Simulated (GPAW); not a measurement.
Computed results, one entry a study. Some values are withheld and marked by numbers in brackets.

**zinc-blende (GaAs)₁₋ₓ(AlAs)ₓ at x = 0.875: the As K absorption edge**

The cell holds 16 atoms: 7 Al, 8 As and 1 Ga. Cell: a = 8.004 Å, b = 8.004 Å, c = 8.004 Å, α = 60.0°, β = 60.0°, γ = 60.0°. 16-atom zinc-blende cell, 7 of 8 Ga sites taken by Al at random, lattice constants typed for the ends and interpolated (Vegard), atoms relaxed.

- method: X-ray absorption from dipole matrix elements to empty bands, plane-wave PAW LDA (and 2 further levels or steps)
- program: GPAW 26.7.0
- settings of one run: absorber element As, edge K, core hole XCH, cutoff 400 eV, 3×3×3 k-mesh, smearing width 0.04 eV, charge keyword -1 e, hole distance 8.004 Å, k mesh spectrum 4×4×4, empty bands 185, core width tabulated 2.14 eV
- cost: 6 runs, 5.6 min in all on 4 MPI ranks of AMD EPYC 9R45, shared host (the runs of this entry)
- absorber and edge: As K, atom 2 of the ground-state input (counted from 1)
- surroundings: [1]
- highest intensity below 24 eV: 6.4 eV above the zero, height 1.41

Fill in the bracketed values.

[1] surroundings (zinc-blende (GaAs)1-x(AlAs)x, x = 0.875): 4 Al at 2.45 Å (tetrahedral). The As K edge of atom 2, with 4 Al at 2.45 Å (tetrahedral), has its highest intensity of the first 24 eV at 6.4 eV above the zero, 1.4 times the mean level of the first 20 eV (Gaussian full width 2.14 eV up to 4 eV, rising linearly to 3.5 eV at 25 eV).

[Hosts, paths, dates, database ids (printed as entryN), source tags and the programs' standing remarks are cut or masked in the printed files.]

[Lists of maxima count a maximum above −3 eV only where it reaches 4 % of the highest in the window and stands out from its surroundings by 2 % of it (1.5 % where it reaches 55 %); shoulders and weaker maxima are passed over, and of the rest the first, up to two pre-edge ones and the few strongest are named.]
